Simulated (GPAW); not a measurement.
# Zn K-edge XANES of ZnAg (Cmmm)

What does one-electron theory with a core hole give for the Zn K edge of ZnAg (Cmmm)?

Method: X-ray absorption from dipole matrix elements to empty bands, plane-wave PAW LDA, in GPAW 26.7.0.

### 1. Starting point

Symmetry: Cmmm, No. 65, orthorhombic system. The conventional cell has a = 3.102 Å, b = 4.599 Å, c = 4.429 Å, α = 90.00°, β = 90.00°, γ = 90.00°. Nearest to Ag lie 4 Zn at 2.70 Å and 4 Ag at 2.77 Å. Nearest to Zn lie 4 Ag at 2.70 Å and 4 Zn at 2.77 Å. Farther neighbours are not listed.

### 2. Ground state of the crystal

A plain self-consistent run shows whether there is a gap, which decides the set-up of the core-hole run.

Contents of scf.py:

```python
import numpy as np
from ase import Atoms
from ase.parallel import parprint, paropen
from gpaw import GPAW, PW, FermiDirac, Mixer, MixerDif, setup_paths
from gpaw.test import gen
setup_paths.insert(0, '.')
gen('Zn', name='nch1s', xcname='LDA', corehole=(1, 0, 0), write_xml=True)
from gpaw.mpi import world
world.barrier()

atoms = Atoms('AgZn',
    cell=[[1.55083222, -2.29968166, 0],
     [1.55083222, 2.29968166, 0],
     [0, 0, 4.42916164]],
    scaled_positions=[[0, 0, 0],
     [0.5, 0.5, 0.5]],
    pbc=True)
atoms.calc = calc = GPAW(legacy_gpaw=True, mode=PW(430), xc='LDA', setups={1: 'nch1s'},
    kpts={'size': (10, 10, 6), 'gamma': True}, occupations=FermiDirac(0.05),
    charge=0, mixer=Mixer(0.1, 5, 50), maxiter=150,
    convergence={'density': 0.0001}, txt='scf.txt')
energy = atoms.get_potential_energy() + calc.get_reference_energy()
ef = calc.get_fermi_level()
out = dict(energy=energy, fermi=ef, forces=atoms.get_forces().tolist())
parprint(f'all-electron energy {energy:.4f} eV, Fermi level {ef:.4f} eV')
ev = np.array([[calc.get_eigenvalues(k, s) for k in range(len(calc.get_ibz_k_points()))] for s in range(calc.get_number_of_spins())])
out['homo'], out['lumo'], out['counts'] = ev[ev < ef].max(), ev[ev > ef].min(), sorted(set((ev < ef).sum((0, 2)).tolist()))
out['filled'] = (ev[:, 0] < ef).sum(1).tolist()
import json
with paropen('out.json', 'w') as f:
    json.dump(out, f)
```

Command:

```bash
$ OMP_NUM_THREADS=1 mpirun -n 4 gpaw python scf.py
```

Numbers of over 12 decimals in the logs are rounded to 6 here.

Log:

```text
Input parameters:
  convergence: {density: 0.0001}
  kpts: {gamma: True,
         size: (10, 10, 6)}
  maxiter: 150
  mixer: {backend: pulay,
          beta: 0.1,
          method: separate,
          nmaxold: 5,
          weight: 50}
  mode: {ecut: 430.0,
         name: pw}
  occupations: {fixmagmom: False,
                name: fermi-dirac,
                width: 0.05}
  setups: {1: nch1s}

Initialize ...

[... PAW data sets ...]

Reference energy: -193252.433957  # eV

Spin-paired calculation

[... convergence settings ...]
Symmetries present (total): 8
  [... symmetry matrices ...]

600 k-points: 10 x 10 x 6 Monkhorst-Pack grid + [1/20,1/20,1/12]
124 k-points in the irreducible part of the Brillouin zone
       k-points in crystal coordinates                weights
   0:     0.00000000    0.00000000    0.00000000          1/600
   1:     0.00000000    0.00000000    0.16666667          2/600
   2:     0.00000000    0.00000000    0.33333333          2/600
   3:     0.00000000    0.00000000    0.50000000          1/600
   4:     0.10000000   -0.10000000    0.00000000          2/600
   5:     0.10000000   -0.10000000    0.16666667          4/600
   6:     0.10000000   -0.10000000    0.33333333          4/600
   7:     0.10000000   -0.10000000    0.50000000          2/600
   8:     0.10000000    0.00000000    0.00000000          4/600
   9:     0.10000000    0.00000000    0.16666667          8/600
          ...
 123:     0.50000000    0.50000000    0.50000000          1/600

Wave functions: Plane wave expansion
  Cutoff energy: 430.000 eV
  Number of coefficients (min, max): 630, 651
  Pulay-stress correction: 0.000000 eV/Ang^3 (de/decut=0.000000)
  Using FFTW library
  Wavefunction extrapolation:
    Improved wavefunction reuse through dual PAW basis

Occupation numbers: Fermi-Dirac:
  width: 0.0500  # eV

Eigensolver
   Davidson(niter=2)

Densities:
  Coarse grid: 14*14*24 grid
  Fine grid: 28*28*48 grid
  Total Charge: 0.000000

Density mixing:
  Method: separate
  Backend: pulay
  Linear mixing parameter: 0.1
  old densities: 5
  Width of damping distribution: 1.1
  Damping of long wavelength oscillations: 50

[... Hamiltonian set-up ...]
Number of atoms: 2
Number of atomic orbitals: 21
Number of bands in calculation: 21
Number of valence electrons: 29
Bands to converge: occupied

... initialized

Initializing position-dependent things.

Density initialized from atomic densities
Creating initial wave functions:
  21 bands from LCAO basis set

           Zn

       Ag

Atomic positions and initial magnetic moments

Positions:
   0 Ag     0.000000    0.000000    0.000000    ( 0.0000,  0.0000,  0.0000)
   1 Zn     1.550832    0.000000    2.214581    ( 0.0000,  0.0000,  0.0000)

Unit cell:
           periodic     x           y           z      points  spacing
  1. axis:    yes    1.550832   -2.299682    0.000000    14     0.1837
  2. axis:    yes    1.550832    2.299682    0.000000    14     0.1837
  3. axis:    yes    0.000000    0.000000    4.429162    24     0.1845

  Lengths:   2.773737   2.773737   4.429162
  Angles:   90.000000  90.000000 112.011051

Effective grid spacing dv^(1/3) = 0.1887

iter:   1    -6.262489
iter:   2    -6.124035   -1.56  -1.48
iter:   3    -5.887254   -1.80  -1.54
iter:   4    -5.882672   -3.59  -1.92
iter:   5    -6.042626   -2.10  -1.90
iter:   6    -5.884058   -2.59  -1.86
iter:   7    -5.861076   -2.74  -2.27
iter:   8    -5.859095   -3.92  -2.96
iter:   9    -5.857946c  -4.11  -3.45
iter:  10    -5.857946c  -5.71  -3.85
iter:  11    -5.858032c  -5.45  -3.89
iter:  12    -5.857935c  -5.37  -3.82
iter:  13    -5.857926c  -6.40  -4.12c
iter:  14    -5.857921c  -6.39  -4.57c
iter:  15    -5.857921c  -7.13  -5.09c
iter:  16    -5.857921c  -8.22c -5.39c

Converged after 16 iterations.

Dipole moment: (-0.000000, -0.000000, -0.000000) |e|*Ang

Energy contributions relative to reference atoms: (reference = -193252.433957)

Kinetic:         -5.995011
Potential:       +6.062066
External:        +0.000000
XC:              -6.078469
Entropy (-ST):   -0.004806
Local:           +0.155896
SIC:             +0.000000
--------------------------
Free energy:     -5.860324
Extrapolated:    -5.857921

Showing only first 2 kpts
 Kpt  Band  Eigenvalues  Occupancy
  0    12      3.47651    2.00000
  0    13      3.59447    2.00000
  0    14      6.05389    2.00000
  0    15      9.47093    0.00000

  1    12      3.40415    2.00000
  1    13      3.58963    2.00000
  1    14      4.70193    2.00000
  1    15     11.25325    0.00000

Fermi level: 7.57657

No gap
No difference between direct/indirect transitions

Forces in eV/Ang:
  0 Ag    0.00000    0.00000    0.00000
  1 Zn    0.00000    0.00000    0.00000
Scalar-relativistic atomic LDA calculation for Zn (Zinc, Z=30)
Core hole in 1s state (1s occupation: 2.0)
600 radial gridpoints.
|------------------------------------------------|
|------------------------------------------------|
[... the atom generator's iteration count ...]

Energy contributions:
-------------------------
Kinetic:    +1820.136505
XC:           -68.759408
Potential:  -3544.299429
-------------------------
Total:      -1792.922333

state      eigenvalue         ekin         rmax
-----------------------------------------------
1s^2.0 :  -349.206168   449.580746        0.033
2s^2.0 :   -42.473795    85.129008        0.190
2p^6.0 :   -36.877768    83.147768        0.152
3s^2.0 :    -4.724967    18.930386        0.589
3p^6.0 :    -3.060180    16.736648        0.592
3d^10.0:    -0.383140    11.061255        0.564
4s^2.0 :    -0.228494     1.468588        2.078
4p^0.0 :    -0.045217     0.573191        3.031
-----------------------------------------------
(units: Bohr and Hartree)

Generating PAW setup
Kinetic energy of the core from tauc = 1724.019189
Cutoffs:
rc(s)=2.430
rc(p)=2.400
rc(d)=2.230
rc(vbar)=2.260
rc(comp)=2.200
rc(nct)=2.430

Kinetic energy of the core states: 1706.586777
Charge: 0.0
Core electrons: 18.0
Valence electrons: 12.0
Pseudo-core charge: 0.107007
Shape function alpha=2.066
Pseudo-electron charge 3.914685
state    eigenvalue         norm
--------------------------------
4s(2) :    -0.228494     1.130383
*s    :     0.771506
4p(0) :    -0.045217     1.008310
*p    :     0.954783
3d(10):    -0.383140     0.154691
*d    :     0.616860
--------------------------------

Diagonalizing with gridspacing h=0.050

state   all-electron     PAW
-------------------------------
4s:      -0.228494    -0.228671
4p:      -0.045217    -0.045275
3d:      -0.383140    -0.383726
*f:                    0.072913
-------------------------------
all-electron energy -193258.2919 eV, Fermi level 7.5766 eV
```

Elapsed: 15 s, on 4 MPI ranks of Arm Neoverse V1, shared host; peak memory 0.17 GiB; 59 s of CPU time.

The mesh shows no gap, so the system is treated as a metal and the core electron is put at the Fermi level (neutral cell).

### 3. Spectrum without a core hole, Zn atom 2

This cheap baseline ignores the attraction of the hole: it shows the absorber's empty states as they are in the ground state. The data set with a hole of occupation 0 only carries the core orbital.

The absorber has 4 Ag at 2.70 Å, 4 Zn at 2.77 Å, 2 Zn at 3.10 Å and 4 Ag at 3.19 Å (cube and octahedron, as in bcc, site symmetry mmm).

Contents of xas.py:

```python
import numpy as np
from ase import Atoms
from ase.parallel import parprint, paropen
from gpaw import GPAW, PW, FermiDirac, Mixer, MixerDif, setup_paths
from gpaw.test import gen
setup_paths.insert(0, '.')
gen('Zn', name='nch1s', xcname='LDA', corehole=(1, 0, 0), write_xml=True)
from gpaw.mpi import world
world.barrier()

atoms = Atoms('AgZn',
    cell=[[1.55083222, -2.29968166, 0],
     [1.55083222, 2.29968166, 0],
     [0, 0, 4.42916164]],
    scaled_positions=[[0, 0, 0],
     [0.5, 0.5, 0.5]],
    pbc=True)
atoms.calc = calc = GPAW(legacy_gpaw=True, mode=PW(430), xc='LDA', setups={1: 'nch1s'},
    kpts={'size': (13, 13, 8), 'gamma': True}, occupations=FermiDirac(0.1),
    charge=0, mixer=Mixer(0.1, 5, 50), maxiter=150,
    convergence={'density': 0.0001}, txt='scf.txt')
energy = atoms.get_potential_energy() + calc.get_reference_energy()
ef = calc.get_fermi_level()
out = dict(energy=energy, fermi=ef, forces=atoms.get_forces().tolist())
parprint(f'all-electron energy {energy:.4f} eV, Fermi level {ef:.4f} eV')
ev = np.array([[calc.get_eigenvalues(k, s) for k in range(len(calc.get_ibz_k_points()))] for s in range(calc.get_number_of_spins())])
out['homo'], out['lumo'], out['counts'] = ev[ev < ef].max(), ev[ev > ef].min(), sorted(set((ev < ef).sum((0, 2)).tolist()))
out['filled'] = (ev[:, 0] < ef).sum(1).tolist()

from ase.units import Ha
from gpaw.xas import dipole_matrix_elements
nb = int(calc.get_number_of_electrons() / 2) + 22
top = nb
nscf = calc.fixed_density(kpts={'size': (7, 7, 4), 'gamma': True},
    convergence={'eigenstates': 1.0}, txt='nscf.txt')
nscf.diagonalize_full_hamiltonian(nbands=nb)
cell = atoms.cell.array
ops = [cell.T @ U.T @ np.linalg.inv(cell.T) for U in nscf.wfs.kd.symmetry.op_scc]
E = np.arange(-25, 34, 0.1)
fwhm = np.interp(E, [4, 25], [1.67, 3.5])
Y, X, zero, highest = 0, 0, 1e9, 1e9
for spin in range(nscf.get_number_of_spins()):
    wfs = nscf.wfs
    A = dipole_matrix_elements(wfs.setups[1])
    eps = np.zeros((wfs.kd.nibzkpts, nb))
    d = np.zeros((3, A.shape[1], wfs.kd.nibzkpts, nb), complex)
    for kpt in wfs.kpt_u:
        if kpt.s == spin and 1 in kpt.P_ani:
            eps[kpt.k] = kpt.eps_n * Ha
            d[:, :, kpt.k] = (kpt.weight * wfs.nspins / 2) ** 0.5 * np.inner(A, kpt.P_ani[1])
    world.sum(eps)
    world.sum(d)
    T = np.einsum('amkn,bmkn->abkn', d, d.conj()).real
    T = sum(np.einsum('ai,ijkn,bj->abkn', R, T, R) for R in ops) / len(ops)
    empty = eps > ef
    zero, highest = min(zero, eps[empty].min()), min(highest, eps[:, top - 1].min())
    lines = [(eps, T, empty)] if spin == 0 else lines + [(eps, T, empty)]
for eps, T, empty in lines:
    f = np.einsum('aakn->akn', T).reshape(3, -1)
    x = eps.ravel() - zero
    w = np.interp(x, E, fwhm) / 2.35482
    g = np.exp(-0.5 * ((E[:, None] - x) / w) ** 2) / (w * (2 * np.pi) ** 0.5)
    Y = Y + (f * empty.ravel()) @ g.T
    X = X + (f * ~empty.ravel()) @ g.T
out.update(E=E.round(2).tolist(), xas=Y.tolist(), xes=X.tolist(), zero=zero, valid=highest - zero, nk=len(eps), nb=nb)
for i in range(0, len(E), 10):
    parprint(f'{E[i]:7.2f}', *(f'{v:10.3e}' for v in Y[:, i]))
import json
with paropen('out.json', 'w') as f:
    json.dump(out, f)
```

Command:

```bash
$ OMP_NUM_THREADS=1 mpirun -n 4 gpaw python xas.py
```

Log:

```text
Input parameters:
  convergence: {density: 0.0001}
  kpts: {gamma: True,
         size: (13, 13, 8)}
  maxiter: 150
  mixer: {backend: pulay,
          beta: 0.1,
          method: separate,
          nmaxold: 5,
          weight: 50}
  mode: {ecut: 430.0,
         name: pw}
  occupations: {fixmagmom: False,
                name: fermi-dirac,
                width: 0.1}
  setups: {1: nch1s}

Initialize ...

[...]
*d    :     0.616860
--------------------------------

Diagonalizing with gridspacing h=0.050

state   all-electron     PAW
-------------------------------
4s:      -0.228494    -0.228671
4p:      -0.045217    -0.045275
3d:      -0.383140    -0.383726
*f:                    0.072913
-------------------------------
all-electron energy -193258.3003 eV, Fermi level 7.5276 eV
[...]
32.00  1.584e-07  1.538e-07  1.804e-07
  33.00  1.524e-07  1.651e-07  1.745e-07
[key lines of the parts left out:]
Converged after 17 iterations.
Dipole moment: (-0.000000, -0.000000, -0.000000) |e|*Ang
Free energy:     -5.873283
Fermi level: 7.52757
```

Run time: 37 s. Hardware: 4 MPI ranks; peak memory 0.24 GiB.

The Zn K spectrum, Zn atom 2, no core hole (energy from the lowest empty level; intensity scaled to a mean of 1 over the first 20 eV; polarised curves are means over the symmetry-equivalent atoms):

```csv
E (eV),isotropic,ε ∥ x,ε ∥ y,ε ∥ z
-2.0,0.00,0.00,0.00,0.00
-1.4,0.02,0.02,0.01,0.02
-0.8,0.09,0.10,0.06,0.09
-0.2,0.22,0.27,0.14,0.24
0.4,0.33,0.42,0.21,0.37
1.0,0.37,0.44,0.24,0.44
1.6,0.41,0.44,0.31,0.47
2.2,0.49,0.52,0.52,0.44
2.8,0.63,0.63,0.81,0.45
3.4,0.81,0.78,1.03,0.62
4.0,0.94,0.92,1.12,0.78
4.6,0.93,0.97,1.02,0.79
5.2,0.87,0.95,0.83,0.84
5.8,0.93,0.99,0.79,1.00
6.4,1.11,1.11,1.07,1.16
7.0,1.32,1.23,1.46,1.26
7.6,1.41,1.31,1.64,1.29
8.2,1.35,1.33,1.48,1.25
8.8,1.21,1.26,1.17,1.20
9.4,1.11,1.15,0.98,1.20
10.0,1.14,1.09,1.08,1.26
10.6,1.31,1.16,1.40,1.37
11.2,1.51,1.32,1.72,1.50
11.8,1.63,1.48,1.83,1.59
12.4,1.60,1.57,1.68,1.55
13.0,1.45,1.56,1.38,1.41
13.6,1.28,1.49,1.10,1.25
14.2,1.14,1.37,0.91,1.15
14.8,1.04,1.20,0.80,1.11
15.4,0.93,0.98,0.73,1.09
16.0,0.84,0.78,0.68,1.06
16.6,0.77,0.67,0.67,0.99
17.2,0.75,0.66,0.70,0.88
17.8,0.77,0.75,0.78,0.77
18.4,0.82,0.88,0.88,0.70
19.0,0.87,0.97,0.98,0.67
19.6,0.91,0.99,1.05,0.70
20.2,0.94,0.95,1.08,0.77
20.8,0.94,0.90,1.05,0.86
21.4,0.92,0.86,0.99,0.92
22.0,0.90,0.84,0.92,0.95
22.6,0.90,0.85,0.88,0.96
23.2,0.91,0.88,0.90,0.97
23.8,0.96,0.93,0.96,0.97
24.4,1.02,1.00,1.07,0.98
25.0,1.07,1.05,1.18,0.99
25.6,1.12,1.09,1.28,1.00
26.2,1.15,1.09,1.33,1.02
26.8,1.14,1.07,1.32,1.04
27.4,1.11,1.04,1.25,1.06
28.0,1.06,1.01,1.12,1.06
28.6,1.01,0.99,0.98,1.06
29.2,0.97,0.99,0.86,1.06
29.8,0.96,1.01,0.79,1.08
30.4,0.97,1.02,0.78,1.10
31.0,1.00,1.03,0.83,1.13
31.6,1.03,1.02,0.92,1.14
```

Main maxima below 30 eV (height): 4.2 eV (0.95), 7.6 eV (1.41), 12.0 eV (1.64), 20.6 eV (0.94) and 26.4 eV (1.15). A K edge sees empty p states on the absorber.

The same matrix elements for filled bands give the Zn K emission of Zn atom 2 (ground-state approximation; energy from the lowest empty level, largest value 1):

```csv
E (eV),emission
-24.00,0.00
-23.25,0.00
-22.50,0.00
-21.75,0.00
-21.00,0.00
-20.25,0.00
-19.50,0.00
-18.75,0.00
-18.00,0.00
-17.25,0.00
-16.50,0.00
-15.75,0.00
-15.00,0.00
-14.25,0.00
-13.50,0.00
-12.75,0.00
-12.00,0.00
-11.25,0.00
-10.50,0.00
-9.75,0.01
-9.00,0.06
-8.25,0.19
-7.50,0.33
-6.75,0.45
-6.00,0.64
-5.25,0.77
-4.50,0.63
-3.75,0.48
-3.00,0.57
-2.25,0.73
-1.50,0.91
-0.75,0.99
0.00,0.67
0.75,0.20
1.50,0.02
2.25,0.00
3.00,0.00
```

Emission maxima: -5.2 eV (0.77) and -0.8 eV (1.00).

### 4. Reference energy of the supercell

The photon energy needs a difference of total energies, so the cell and mesh of the coming hole run are first run without a hole.

scf.py: that of step 2 with these lines changed.

```diff
@@ -10,11 +10,25 @@
 
-atoms = Atoms('AgZn',
-    cell=[[1.55083222, -2.29968166, 0],
-     [1.55083222, 2.29968166, 0],
-     [0, 0, 4.42916164]],
+atoms = Atoms('Ag8Zn8',
+    cell=[[-4.65249666, -2.29968166, -4.42916164],
+     [4.65249666, 2.29968166, -4.42916164],
+     [-1.55083222, -6.89904498, 0]],
     scaled_positions=[[0, 0, 0],
-     [0.5, 0.5, 0.5]],
+     [0.5, 0.5, 0],
+     [0.625, 0.375, 0.25],
+     [0.25, 0.75, 0.5],
+     [0.75, 0.25, 0.5],
+     [0.375, 0.625, 0.75],
+     [0.125, 0.875, 0.25],
+     [0.875, 0.125, 0.75],
+     [0.5625, 0.9375, 0.125],
+     [0.0625, 0.4375, 0.125],
+     [0.1875, 0.3125, 0.375],
+     [0.8125, 0.6875, 0.625],
+     [0.3125, 0.1875, 0.625],
+     [0.9375, 0.5625, 0.875],
+     [0.6875, 0.8125, 0.375],
+     [0.4375, 0.0625, 0.875]],
     pbc=True)
-atoms.calc = calc = GPAW(legacy_gpaw=True, mode=PW(430), xc='LDA', setups={1: 'nch1s'},
-    kpts={'size': (10, 10, 6), 'gamma': True}, occupations=FermiDirac(0.05),
+atoms.calc = calc = GPAW(legacy_gpaw=True, mode=PW(430), xc='LDA', setups={8: 'nch1s'},
+    kpts={'size': (3, 3, 3), 'gamma': True}, occupations=FermiDirac(0.1),
     charge=0, mixer=Mixer(0.1, 5, 50), maxiter=150,
```

Command:

```bash
$ OMP_NUM_THREADS=1 mpirun -n 4 gpaw python scf.py
```

Log:

```text
Input parameters:
  convergence: {density: 0.0001}
  kpts: {gamma: True,
         size: (3, 3, 3)}
  maxiter: 150
  mixer: {backend: pulay,
          beta: 0.1,
          method: separate,
          nmaxold: 5,
          weight: 50}
  mode: {ecut: 430.0,
         name: pw}
  occupations: {fixmagmom: False,
                name: fermi-dirac,
                width: 0.1}
  setups: {8: nch1s}

Initialize ...

[...]
*s    :     0.771506
4p(0) :    -0.045217     1.008310
*p    :     0.954783
3d(10):    -0.383140     0.154691
*d    :     0.616860
--------------------------------

Diagonalizing with gridspacing h=0.050

state   all-electron     PAW
-------------------------------
4s:      -0.228494    -0.228671
4p:      -0.045217    -0.045275
3d:      -0.383140    -0.383726
*f:                    0.072913
-------------------------------
all-electron energy -1546066.5200 eV, Fermi level 7.4126 eV
[key lines of the parts left out:]
Converged after 18 iterations.
Dipole moment: (0.000000, -0.000000, -0.000000) |e|*Ang
Free energy:    -47.112931
Fermi level: 7.41264
```

Elapsed: 2.8 min, on 4 MPI ranks; peak memory 0.41 GiB; 11 min of CPU time.

Reference energy: -1546066.520 eV with the cores included.

(Part 1 of 3 ends here.)

[Banner, clock and machine lines of the logs are left out without a mark of their own.]

[Logs are printed without paths, hosts, clocks, repeated set-up lines and the standing remarks that a program may print on its own settings, such as how far it seeks lower states.]

[Hosts, paths, dates, database ids (printed as entryN), source tags and the programs' standing remarks are cut or masked in the printed files.]

[Lists of maxima count a maximum above −3 eV only where it reaches 4 % of the highest in the window and stands out from its surroundings by 2 % of it (1.5 % where it reaches 55 %); shoulders and weaker maxima are passed over, and of the rest the first, up to two pre-edge ones and the few strongest are named.]
